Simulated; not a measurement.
# Simulated STM of 1T-SbSI, 2 layers, AB

Aim: Tersoff-Hamann images and vacuum spectra of 1T-SbSI, 2 layers, AB.

Calculated with an electronic-structure code; plane-wave DFT, PBE-D4, built-in PAW, in the first sound run; inputs show where later runs differ.

### 1. The structure

The cell holds 6 atoms: 2 I, 2 Sb and 2 S. Cell: a = 4.137 Å, b = 4.137 Å, c = 48.794 Å, α = 90.0°, β = 90.0°, γ = 120.0°. Vacuum lies along c.

### 2. Relaxing the slab

The starting cell is a guess, so the in-plane lattice and the atoms are relaxed first, with the slab cut off from its images along the normal.

File input.yaml:

```yaml
crystal:
  lattice:
    - [4.137, 0.0, 0.0]
    - [-2.0685, 3.5827470955, 0.0]
    - [0.0, 0.0, 48.7938528992]
  atoms:
    - { symbol: I, position: [0.6666666667, 0.3333333333, 0.4088629779] }
    - { symbol: Sb, position: [0.0, 0.0, 0.4456730018] }
    - { symbol: S, position: [0.3333333333, 0.6666666667, 0.4677213439] }
    - { symbol: I, position: [0.0, 0.0, 0.5322786561] }
    - { symbol: Sb, position: [0.3333333333, 0.6666666667, 0.56908868] }
    - { symbol: S, position: [0.6666666667, 0.3333333333, 0.5911370221] }
  periodic: [true, true, false]
kpoints:
  mp_grid: { grid: [8, 8, 1] }
hamiltonian:
  xc: pbe
  dispersion: d4
scf:
  occupations: { method: fermi_dirac, width: 0.05 }
  convergence: { dr2_threshold: 1.0e-09 }
relax:
  f_tol: 0.015
  max_steps: 90
  cell: {}
output:
  write_potential: true
  write_density: true
  volumetric_format: npy
```

Launch:

```sh
$ dft run input.yaml --threads 4 --pin off --max-ram 6144MiB --backend cpu --events-out ev --progress --plain --runs-dir out
```

Numbers of over 12 decimals in the logs are rounded to 6 here.

The program printed:

```text
Warning: relax.cell: scf.convergence.dr2_threshold = 1e-9 eV is looser than the 1.68077736501e-10 eV advised for a relaxation that steers and ends on the stress (1e-10 eV for each atom of the cell: 6, times the square of relax.cell.stress_2d_tol = 0.05 N/m over 18.9 Å (the atoms' height at the walk's start and 5 Å past either face), 2.646e-2 GPa, over a crystal's default 0.05). What an SCF threshold leaves in a stress goes as its square root, and in the free energy as the threshold itself, and one threshold admits the most on a small cell: [figures from the program's tests cut] Set scf.convergence.dr2_threshold to 1.68077736501e-10 eV or tighter. [rest of the remark cut]
Engine: dft, aarch64-unknown-linux-gnu
Pseudopotentials: kind: paw
Pseudopotential: I, paw, valence charge 17, recommended cutoff 420 eV (normal), I.paw
Pseudopotential: Sb, paw, valence charge 15, recommended cutoff 420 eV (normal), Sb.paw
Pseudopotential: S, paw, valence charge 6, recommended cutoff 420 eV (normal), S.paw
Functional definition: PBE
  parameter kappa = 0.804
  parameter beta = 0.066725
  exchange = pbe_x(kappa = kappa, mu = beta*pi^2/3)
  correlation = pbe_c(beta = beta)
Crystal: 6 atoms, lattice volume = 723.214 Å³
Basis set: ecut = 420 eV, 13939 PW (Γ), exchange–correlation on 60×60×720 points (8 copies of the dense FFT grid, shifted against one another)
Bands: 46, of which v1, the nominal top of the filled ones, is band 38 counted from 1 (37 counted from 0)
Symmetry: 6 space group operations
Space group: P3m1 (ITA 156), of the structure as read, at distance tolerance 9.0e-5 Å
k-points: 10 of 64 (time reversal used)
Non-local potential: I, projectors of the file, l = 0: 2, l = 1: 2, l = 2: 2, l = 3: 2
Non-local potential: Sb, projectors of the file, l = 0: 2, l = 1: 2, l = 2: 2, l = 3: 2
Non-local potential: S, projectors of the file, l = 0: 2, l = 1: 2, l = 2: 2
PAW form: soft (Blöchl's): semilocal exchange-correlation on the pseudo side does not see the compensation charge
PAW one-centre angular grid: I, 590 points (default); XC on 64 Gauss nodes
PAW one-centre angular grid: Sb, 590 points (default); XC on 64 Gauss nodes
PAW one-centre angular grid: S, 110 points (default); XC on 64 Gauss nodes
Initial density: superposition of atomic densities (neutral atoms: chi_scale 0, normalization atom), corrected by the library's trained network
Initial wavefunctions: pseudopotential atomic-orbital guess
Functional: x = pbe(κ = 0.804, μ = 0.219515), c = pbe(β = 0.066725)
SCF iter   1: F=—  HF=-29801.726521 eV  |F-HF|=—  |Δ(HF+E_count)|=         —  Δρ=1.05e-3  dr2=1.10e-1  ethr=1.77e-3  ⟨swp⟩=18.9  Hψ=3140  notcnv=0  defer=2
preconditioner: auto → Resta (q_TF=auto, 1.874 Å⁻¹)  ε∞=1.8  [insulator: Δε(μ)=0.862 eV  Ē_g=9.171 eV  σ=0.050 eV  W_gap=1.00  n_scr=94 (ndim 8)  ℏωp=8.3 eV  f_vac=0.742  D(μ)=0.00/eV (n_scr^D=0)  ε∞_Penn≈1.8  vacuum switching on, ρ_ref=6.1e-3 e/Å³]
SCF iter   2: F=—  HF=-29801.741578 eV  |F-HF|=—  |Δ(HF+E_count)|=   1.51e-2  Δρ=2.04e-3  dr2=3.60e-1  ethr=1.44e-4  ⟨swp⟩=5.2  Hψ=1097  notcnv=0  defer=18
preconditioner: auto → LDOS  [insulator: Δε(μ)=0.210 eV  Ē_g=9.158 eV  σ=0.050 eV  W_gap=0.64  n_scr=94 (ndim 8)  ℏωp=8.3 eV  f_vac=0.742  D(μ)=0.34/eV (n_scr^D=4)  ε∞_Penn≈1.8  β→1.0]
SCF iter   3: F=—  HF=-29801.720006 eV  |F-HF|=—  |Δ(HF+E_count)|=   2.16e-2  Δρ=1.01e-3  dr2=7.66e-2  ethr=1.44e-4  ⟨swp⟩=5.3  Hψ=867  notcnv=0  defer=18
SCF iter   4: F=—  HF=-29801.713845 eV  |F-HF|=—  |Δ(HF+E_count)|=   6.16e-3  Δρ=6.61e-4  dr2=3.20e-2  ethr=1.01e-4  ⟨swp⟩=4.0  Hψ=787  notcnv=0  defer=17
SCF iter   5: F=—  HF=-29801.710640 eV  |F-HF|=—  |Δ(HF+E_count)|=   3.21e-3  Δρ=1.90e-4  dr2=1.61e-3  ethr=4.20e-5  ⟨swp⟩=2.8  Hψ=629  notcnv=0  defer=17
SCF iter   6: F=—  HF=-29801.710499 eV  |F-HF|=—  |Δ(HF+E_count)|=   1.41e-4  Δρ=6.01e-5  dr2=1.03e-4  ethr=2.12e-6  ⟨swp⟩=3.0  Hψ=669  notcnv=0  defer=17
SCF iter   7: F=—  HF=-29801.710503 eV  |F-HF|=—  |Δ(HF+E_count)|=   3.81e-6  Δρ=2.34e-5  dr2=4.22e-6  ethr=1.35e-7  ⟨swp⟩=3.4  Hψ=839  notcnv=0  defer=17
SCF iter   8: F=—  HF=-29801.710481 eV  |F-HF|=—  |Δ(HF+E_count)|=   2.19e-5  Δρ=9.02e-6  dr2=5.30e-7  ethr=5.56e-9  ⟨swp⟩=2.9  Hψ=918  notcnv=0  defer=17
SCF iter   9: F=—  HF=-29801.710482 eV  |F-HF|=—  |Δ(HF+E_count)|=   4.95e-7  Δρ=2.79e-6  dr2=1.54e-7  ethr=6.98e-10  ⟨swp⟩=3.4  Hψ=947  notcnv=0  defer=17
SCF iter  10: F=—  HF=-29801.710482 eV  |F-HF|=—  |Δ(HF+E_count)|=   5.42e-8  Δρ=8.57e-7  dr2=1.05e-8  ethr=2.03e-10  ⟨swp⟩=3.0  Hψ=780  notcnv=0  defer=17
SCF iter  11: F=-29801.710482 eV  HF=-29801.710482 eV  |F-HF|=1.14e-9  |Δ(HF+E_count)|=   1.13e-8  Δρ=2.46e-7  dr2=5.46e-10  ethr=1.32e-12  ⟨swp⟩=11.2  Hψ=4031  notcnv=0
SCF 1 converged in 11 iterations: F = -29801.710482 eV  dr2 = 5.46e-10
  greatest PAW one-centre occupation: 0.999 electrons in one spin orbital (limit 2), on the I atom at site 3 (counted from 0), in its partial waves of l = 2
relax step   1: F+E_penalty+E_count = -29801.71048160 eV  Δ(F+E_penalty+E_count) = +0.000e0 eV  max|allowed force component| = 1.778e0 eV/Å  Δτ_max = 0.0000 Å  P = +4.535 N/m  Ω = 723.214 Å³  fix = [c, alpha, beta]  reactions: c +0.000 N/m  (11 SCF iters, accepted)
Crystal: 6 atoms, lattice volume = 727.541 Å³
Basis set: ecut = 420 eV, 14041 PW (Γ), exchange–correlation on 60×60×720 points (8 copies of the dense FFT grid, shifted against one another)
Initial density: handed on by an earlier stage of this run
Initial wavefunctions: those handed on with the density
iter 1 solved again at ethr=8.89e-4 eV; its pass at ethr=3.10e-3 eV (dr2=6.76e-1 eV) is discarded
SCF iter   1: F=—  HF=-29802.384853 eV  |F-HF|=—  |Δ(HF+E_count)|=         —  Δρ=3.58e-3  dr2=6.71e-1  ethr=8.89e-4  ⟨swp⟩=2.1  Hψ=3052  notcnv=0
preconditioner: auto → Resta (q_TF=auto, 1.872 Å⁻¹)  ε∞=1.9  [insulator: Δε(μ)=0.877 eV  Ē_g=8.816 eV  σ=0.050 eV  W_gap=1.00  n_scr=94 (ndim 8)  ℏωp=8.3 eV  f_vac=0.735  D(μ)=0.00/eV (n_scr^D=0)  ε∞_Penn≈1.9  vacuum switching on, ρ_ref=5.6e-3 e/Å³]
SCF iter   2: F=—  HF=-29802.596652 eV  |F-HF|=—  |Δ(HF+E_count)|=   2.12e-1  Δρ=5.90e-3  dr2=3.62e0  ethr=8.83e-4  ⟨swp⟩=5.8  Hψ=1249  notcnv=0  defer=13  recentre
SCF iter   3: F=—  HF=-29802.324206 eV  |F-HF|=—  |Δ(HF+E_count)|=   2.72e-1  Δρ=1.99e-3  dr2=8.48e-2  ethr=8.83e-4  ⟨swp⟩=4.2  Hψ=828  notcnv=0  defer=17
SCF iter   4: F=—  HF=-29802.314042 eV  |F-HF|=—  |Δ(HF+E_count)|=   1.02e-2  Δρ=6.10e-4  dr2=1.74e-2  ethr=1.12e-4  ⟨swp⟩=3.5  Hψ=847  notcnv=0  defer=17
[...]
SCF iter  11: F=—  HF=-29802.426158 eV  |F-HF|=—  |Δ(HF+E_count)|=   9.91e-9  Δρ=5.91e-7  dr2=2.95e-9  ethr=5.40e-11  ⟨swp⟩=3.1  Hψ=768  notcnv=0  defer=10
SCF iter  12: F=-29802.426158 eV  HF=-29802.426158 eV  |F-HF|=2.58e-10  |Δ(HF+E_count)|=   5.16e-9  Δρ=1.47e-7  dr2=3.62e-10  ethr=1.32e-12  ⟨swp⟩=11.8  Hψ=3256  notcnv=0
SCF 3 converged in 12 iterations: F = -29802.426158 eV  dr2 = 3.62e-10
relax step   3: F+E_penalty+E_count = -29802.42615822 eV  Δ(F+E_penalty+E_count) = -1.137e-1 eV  max|allowed force component| = 1.859e-1 eV/Å  Δτ_max = 0.1934 Å  P = -1.198 N/m  Ω = 706.936 Å³  energy of the carried Pulay correction = +5.953e-4 eV  fix = [c, alpha, beta]  reactions: c -0.000 N/m  (12 SCF iters, accepted)
[...]
relax step   4: F+E_penalty+E_count = -29802.47257480 eV  Δ(F+E_penalty+E_count) = -4.642e-2 eV  max|allowed force component| = 1.494e-1 eV/Å  Δτ_max = 0.1945 Å  P = -0.406 N/m  Ω = 685.260 Å³  energy of the carried Pulay correction = +1.409e-3 eV  fix = [c, alpha, beta]  reactions: c -0.000 N/m  (14 SCF iters, accepted)
[...]
relax step   5: F+E_penalty+E_count = -29802.47675955 eV  Δ(F+E_penalty+E_count) = -4.185e-3 eV  max|allowed force component| = 2.377e-2 eV/Å  Δτ_max = 0.0402 Å  P = -0.010 N/m  Ω = 682.529 Å³  energy of the carried Pulay correction = +1.514e-3 eV  fix = [c, alpha, beta]  reactions: c -0.000 N/m  (11 SCF iters, accepted)
[...]
relax step   6: F+E_penalty+E_count = -29802.47693012 eV  Δ(F+E_penalty+E_count) = -1.706e-4 eV  max|allowed force component| = 3.285e-3 eV/Å  Δτ_max = 0.0110 Å  P = +0.010 N/m  Ω = 682.451 Å³  energy of the carried Pulay correction = +1.517e-3 eV  fix = [c, alpha, beta]  reactions: c +0.000 N/m  (10 SCF iters, accepted)
Basis set: ecut = 420 eV, 13375 PW (Γ), exchange–correlation on 54×54×720 points (8 copies of the dense FFT grid, shifted against one another)
Initial wavefunctions: pseudopotential atomic-orbital guess (no wavefunctions were taken with the density)
iter 1 solved again at ethr=1.50e-6 eV; its pass at ethr=3.10e-3 eV (dr2=1.14e-3 eV) is discarded
SCF iter   1: F=—  HF=-29802.475456 eV  |F-HF|=—  |Δ(HF+E_count)|=         —  Δρ=2.38e-5  dr2=5.63e-7  ethr=1.50e-6  ⟨swp⟩=5.3  Hψ=4768  notcnv=0
eigensolver tolerance schedule: the retry pair's looser diagonalisation over-reported the residual by 2016.52 of it (diagonalisation noise at 36.63 of the residual, at the tolerance the schedule requests for it); recorded, not acted on — ethr = c·dr2/N_el stays at c = 1.0e-1
preconditioner: auto → Resta (q_TF=auto, 1.892 Å⁻¹)  ε∞=2.0  [insulator: Δε(μ)=1.281 eV  Ē_g=8.735 eV  σ=0.050 eV  W_gap=1.00  n_scr=82 (ndim 8)  ℏωp=8.5 eV  f_vac=0.719  D(μ)=0.00/eV (n_scr^D=0)  ε∞_Penn≈2.0  vacuum switching on, ρ_ref=5.5e-3 e/Å³]
SCF iter   2: F=—  HF=-29802.475488 eV  |F-HF|=—  |Δ(HF+E_count)|=   3.14e-5  Δρ=1.16e-5  dr2=2.13e-7  ethr=7.41e-10  ⟨swp⟩=4.9  Hψ=1416  notcnv=0
SCF iter   3: F=—  HF=-29802.475488 eV  |F-HF|=—  |Δ(HF+E_count)|=   4.59e-7  Δρ=5.22e-6  dr2=1.50e-6  ethr=2.80e-10  ⟨swp⟩=3.7  Hψ=1007  notcnv=0  recentre
SCF iter   4: F=—  HF=-29802.475488 eV  |F-HF|=—  |Δ(HF+E_count)|=   8.64e-8  Δρ=2.41e-6  dr2=4.95e-8  ethr=2.80e-10  ⟨swp⟩=2.2  Hψ=625  notcnv=0
SCF iter   5: F=—  HF=-29802.475488 eV  |F-HF|=—  |Δ(HF+E_count)|=   1.48e-8  Δρ=5.99e-7  dr2=1.82e-9  ethr=6.52e-11  ⟨swp⟩=2.2  Hψ=623  notcnv=0
SCF iter   6: F=—  HF=-29802.475488 eV  |F-HF|=—  |Δ(HF+E_count)|=  8.84e-10  Δρ=2.24e-7  dr2=1.22e-9  ethr=1.32e-12  ⟨swp⟩=16.9  Hψ=3625  notcnv=0
SCF iter   7: F=-29802.475488 eV  HF=-29802.475488 eV  |F-HF|=2.33e-10  |Δ(HF+E_count)|=  1.09e-10  Δρ=1.40e-7  dr2=3.56e-10  ethr=1.32e-12  ⟨swp⟩=8.7  Hψ=2323  notcnv=0
SCF 7 converged in 7 iterations: F = -29802.475488 eV  dr2 = 3.56e-10
relax step   7: F+E_penalty+E_count = -29802.47548813 eV  Δ(F+E_penalty+E_count) = +1.442e-3 eV  max|allowed force component| = 3.219e-3 eV/Å  Δτ_max = 0.0000 Å  P = +0.009 N/m  Ω = 682.451 Å³  fix = [c, alpha, beta]  reactions: c +0.000 N/m  stress off target by 8.92e-3 N/m on what of the cell is left free  SCF on the basis re-selected at this cell (its energy is not comparable with the rows above)  (7 SCF iters)
basis re-selected at this cell: Δ(F+E_penalty+E_count) = +1.442e-3 eV, ΔP = -0.001 N/m vs the last step (what re-selecting the basis moved, of the pressure what is left beyond the Pulay correction that the steps carried, after the strain that the cell walked since its last selection, with what the two solves' SCF thresholds leave and, on support functions, any second-order correction that the steps lacked; it is no measure of the basis error at this ecutwfc). The dense FFT grid was sized anew with the basis: this SCF ran on 27×27×360 points, the steps before it on 30×30×360, so part of this shift can come from that change (see relax.cell in the input reference). [rest of the remark cut]
SCF converged after 7 iterations
Free energy (F): -29802.475488 eV
Harris-Foulkes:  -29802.475488 eV  (|F-HF|=2.33e-10)
Internal energy: -29802.475488 eV  (E = F + TS)
E sigma→0 (E₀):  -29802.475488 eV
Entropy (-TS):   -0.000000 eV (-0.000 meV/atom)
Fermi energy:    -4.957007 eV
--- Per-component energies (eV) ---
  E_band       = -2094.560778
  E_kinetic    = 1000.587412
  E_local      = -309491.735193  (includes V_loc(G=0)·N_el)
  E_nonlocal   = 596.513709
  E_hartree    = 154121.905593
  E_xc         = -726.103063
  E_vxc        = -622.573231  (∫ρ·V_xc dr)
  E_paw        = -19977.818482  (= ΣΔE_a)
  E_vpaw       = -1821.159847  (= ΣTr[D̂ρ^β])
  E_aug_tail   = -0.000024  (compensation charges beyond the density's cutoff)
  E_ewald      = 144676.201336
  E_disp       = -2.026775  (pairwise vdW)
  E_smearing   = -0.000000  (= −TS)
  E_closure    = 0.000000  (closes the sum)
  Σ components = -29802.475488   (vs F -29802.475488, Δ=0.00e0)
--- Forces (eV/Å), atoms counted from 1 ---
  atom   1  I      0.00000000     0.00000000    -0.00034098
  atom   2  Sb    -0.00000000     0.00000000    -0.00306004
  atom   3  S      0.00000000     0.00000000     0.00092824
  atom   4  I      0.00000000     0.00000000     0.00321886
  atom   5  Sb     0.00000000     0.00000000    -0.00269899
  atom   6  S      0.00000000     0.00000000     0.00195267
  max |Σ_I F_I| component: 2.49e-7 eV/Å
--- 2D stress c σ (N/m, compression-positive) ---
        0.008918       0.000000      -0.000000
       -0.000000       0.008918      -0.000000
       -0.000000      -0.000000       0.000000
  P = ½ c Tr σ = 0.0089 N/m
--- Band table (eV; the first three rows and the last of 10) ---
  k-point 0: bands = [... 34 lower, -6.5218, -6.2410, -6.2410, -6.1392, -4.3627, -3.8957, -3.6513, -3.6513, ... 4 higher]
  k-point 1: bands = [... 34 lower, -6.5943, -6.3055, -6.0257, -5.7443, -4.1631, -3.8269, -3.4017, -3.4004, ... 4 higher]
  k-point 2: bands = [... 34 lower, -6.7961, -6.4918, -6.2522, -5.9128, -4.0346, -3.6037, -2.9365, -2.6834, ... 4 higher]
  k-point 9: bands = [... 34 lower, -7.4301, -7.3033, -6.4059, -6.0049, -2.9600, -2.8841, -2.4858, -2.4650, ... 4 higher]
  the weakly bound empty levels are not read free of the cell's end (no_gap_told)
--- Relaxed structure (6 steps of the walk, 6 accepted, 1 SCFs on fresh bases) ---
  F+E_penalty+E_count = -29802.47548813 eV   max|allowed force component| = 3.219e-3 eV/Å   (the final SCF, on the basis selected at the relaxed cell)
  cell:  # Å, volume = 682.4507 Å³
    - [4.018720, -8.75447247168189e-18, 0]
    - [-2.009360, 3.480314, 0]
    - [0, 0, 48.7938528992]
  atoms:
    - { symbol: I, position: [0.666667, 0.333333, 0.396674] }
    - { symbol: Sb, position: [4.414003573976705e-18, 0, 0.440617] }
    - { symbol: S, position: [0.333333, 0.666667, 0.467893] }
    - { symbol: I, position: [7.166164877590139e-19, 0, 0.531458] }
    - { symbol: Sb, position: [0.333333, 0.666667, 0.575412] }
    - { symbol: S, position: [0.666667, 0.333333, 0.602709] }
```

Run time: 59 s. Hardware: 4 threads of Arm Neoverse V2, shared host; peak memory 1.3 GiB.

Relaxation path:

| step | energy less that of the first step (eV) | largest force component (eV/Å) | volume (Å³) |
| --- | --- | --- | --- |
| 1 | 0.0000 | 1.7784 | 723.21 |
| 2 | -0.6020 | 0.4508 | 727.54 |
| 3 | -0.7157 | 0.1859 | 706.94 |
| 4 | -0.7621 | 0.1494 | 685.26 |
| 5 | -0.7663 | 0.0238 | 682.53 |
| 6 | -0.7664 | 0.0033 | 682.45 |
| 7* | -0.7650 | 0.0032 | 682.45 |

Relaxation steps marked * repeat the geometry before them on a plane-wave basis chosen anew for their cell, so energy and pressure can jump there.

The run keeps the 6 symmetry operations that it works with, so distortions that break them were not tested.

| cell as run | before | after | change |
| --- | --- | --- | --- |
| a (Å) | 4.137 | 4.019 | -2.9 % |
| b (Å) | 4.137 | 4.019 | -2.9 % |

The atoms that moved most (Å, along periodic axes as changes of fractional coordinates times the final cell, across vacuum about the mean position):

| atom | dx | dy | dz | length |
| --- | --- | --- | --- | --- |
| I1 | 0.000 | 0.000 | -0.595 | 0.595 |
| S6 | 0.000 | 0.000 | 0.565 | 0.565 |
| Sb5 | 0.000 | 0.000 | 0.309 | 0.309 |
| Sb2 | 0.000 | 0.000 | -0.247 | 0.247 |
| I4 | 0.000 | 0.000 | -0.040 | 0.040 |
| S3 | 0.000 | 0.000 | 0.008 | 0.008 |

The relaxed structure:

```xyz
6
Lattice="4.0187 0.0000 0.0000 -2.0094 3.4803 0.0000 0.0000 0.0000 48.7939" Properties=species:S:1:pos:R:3
I     2.0094    1.1601   19.3552
Sb    0.0000    0.0000   21.4994
S     0.0000    2.3202   22.8303
I     0.0000    0.0000   25.9319
Sb    0.0000    2.3202   28.0766
S     2.0094    1.1601   29.4085
```

The lattice constant a goes from 4.137 to 4.019 Å.

(Continued in part 2 of 4.)

[Logs are printed without paths, hosts, clocks, repeated set-up lines and the standing remarks that a program may print on its own settings, such as how far it seeks lower states.]

[Hosts, paths, dates, database ids (printed as entryN), source tags and the programs' standing remarks are cut or masked in the printed files.]
